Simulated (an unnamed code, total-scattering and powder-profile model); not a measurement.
## Reading a pair distribution function

The sample is crystalline Mg2CoS4. G(r) = 4πr[ρ(r) − ρ₀] is calculated in real space: each pair gives a Gaussian of variance (Ui + Uj)(1 − δ₂/r² + Qbroad²r²) and weight bi bj/⟨b⟩², damped by exp(−(Qdamp r)²/2) and cut at Qmax. Settings: X-ray weights (bi = Z), Uiso Co 0.0044, S 0.0056, Mg 0.006 Å², Qmax 30 Å⁻¹, Qdamp 0.01 Å⁻¹, Qbroad 0.02 Å⁻¹, δ₂ 0 Å², r up to 25.0 Å, spherical particle of diameter 30 Å.

r in Å, G in Å⁻²: 0.90 -0.6, 1.00 -0.6, 1.10 -0.7, 1.20 -0.7, 1.30 -0.8, 1.40 -0.9, 1.50 -0.9, 1.60 -1.0, 1.70 -1.0, 1.80 -1.1, 1.90 -1.1, 2.00 -1.1, 2.10 -0.4, 2.20 1.4, 2.30 2.6, 2.40 1.8, 2.50 1.4, 2.60 1.3, 2.70 0.2, 2.80 -1.0, 2.90 -1.5, 3.00 -1.3, 3.10 -0.1, 3.20 1.3, 3.30 1.9, 3.40 1.1, 3.50 0.3, 3.60 0.3, 3.70 -0.3, 3.80 -1.0, 3.90 -0.5, 4.00 0.2, 4.10 0.2, 4.20 -0.3, 4.30 -0.9, 4.40 -1.4, 4.50 -1.4, 4.60 -1.0, 4.70 -0.5, 4.80 -0.2, 4.90 -0.4, 5.00 -0.8, 5.10 -0.8, 5.20 0.4, 5.30 1.6, 5.40 1.4, 5.50 0.2, 5.60 -0.6, 5.70 -0.2, 5.80 0.6, 5.90 0.5, 6.00 -0.2, 6.10 -0.9, 6.20 -0.7, 6.30 0.2, 6.40 0.3, 6.50 0.2, 6.60 -0.1, 6.70 -0.4, 6.80 -1.0, 6.90 -1.7, 7.00 -0.9, 7.10 1.2, 7.20 2.2, 7.30 1.2, 7.40 0.6, 7.50 1.0, 7.60 0.6, 7.70 -0.3, 7.80 -0.9, 7.90 -0.8, 8.00 0.3, 8.10 1.1, 8.20 1.0, 8.30 0.6, 8.40 0.0, 8.50 0.3, 8.60 0.3, 8.70 -0.6, 8.80 -0.9, 8.90 -0.4, 9.00 -0.4, 9.10 -0.8, 9.20 -0.5, 9.30 -0.3, 9.40 -0.6, 9.50 -0.2, 9.60 0.7, 9.70 1.3, 9.80 1.1, 9.90 0.6, 10.00 0.7, 10.10 1.0, 10.20 0.3, 10.30 -0.3, 10.40 -0.2, 10.50 -0.2, 10.60 -0.4, 10.70 -0.3, 10.80 -0.4, 10.90 -0.8, 11.00 -0.8, 11.10 -0.4, 11.20 -0.3, 11.30 -0.9, 11.40 -1.2, 11.50 -1.0, 11.60 -0.5, 11.70 -0.1, 11.80 0.5

**Question.** Assign the peaks at low r and give the coordination.

| maximum (Å) | G (Å⁻²) | heaviest pairs near it |
| --- | --- | --- |
| 2.30 | 2.6 | Co–S 2.217 to 2.349 Å, 6 per Co on average |
| 3.29 | 1.9 | S–S 3.179 to 3.363 Å, 6.5 per S on average; Co–Co 3.363 Å, 2 per Co on average; Mg–Mg 3.363 Å, 2 per Mg on average |
| 4.04 | 0.3 | Co–S 4.028 to 4.075 Å, 4 per Co on average; S–S 3.943 to 3.998 Å, 2 per S on average |

Weights bi bj/⟨b⟩² an atom pair: Co–Co 2.70, Co–S 1.60, Co–Mg 1.20, S–S 0.95, S–Mg 0.71, Mg–Mg 0.53.

Further pairs under 3.3 Å, not among the heaviest above: S–Mg 2.540 Å, 0.5 per S; S–Mg 2.564 Å, 0.8 per S; S–Mg 2.583 Å, 1.2 per S; S–Mg 2.695 Å, 0.5 per S; Co–Mg 3.142 Å, 1 per Co.

Below the shortest distance G follows −4πρ₀r with ρ₀ = 0.0523 Å⁻³, a slope of -0.658 Å⁻³, scaled by the particle's shape factor. The cut at Qmax adds ripples of period 2π/Qmax = 0.21 Å.

The structure:

Space group Cm (no. 8), a = 12.6389 Å, b = 3.3627 Å, c = 6.3508 Å, β = 97.70°.

| site | atom | x | y | z |
| --- | --- | --- | --- | --- |
| 2a | Co | 0.2490 | 0 | 0.2249 |
| 2a | S | 0.1466 | 1/2 | 0.0364 |
| 2a | S | 0.3608 | 0 | 0.9671 |
| 2a | S | 0.3487 | 1/2 | 0.3932 |
| 2a | S | 0.1414 | 0 | 0.4734 |
| 2a | Mg | 0.2522 | 1/2 | 0.7200 |
| 2a | Mg | 0.4982 | 1/2 | 0.1527 |

The structure is made up (other elements in a known structure type) and was relaxed with DFT (PBE) in that symmetry; it need not be stable.

Run time: 15 min on 4 threads of Arm Neoverse V2, shared host (unnamed code, cell relaxation, PBE, spin-polarised, Mg2CoS4, 7 atoms, k-mesh 8×8×5, cutoff 420 eV).

[A formula made up here can match a known compound.]
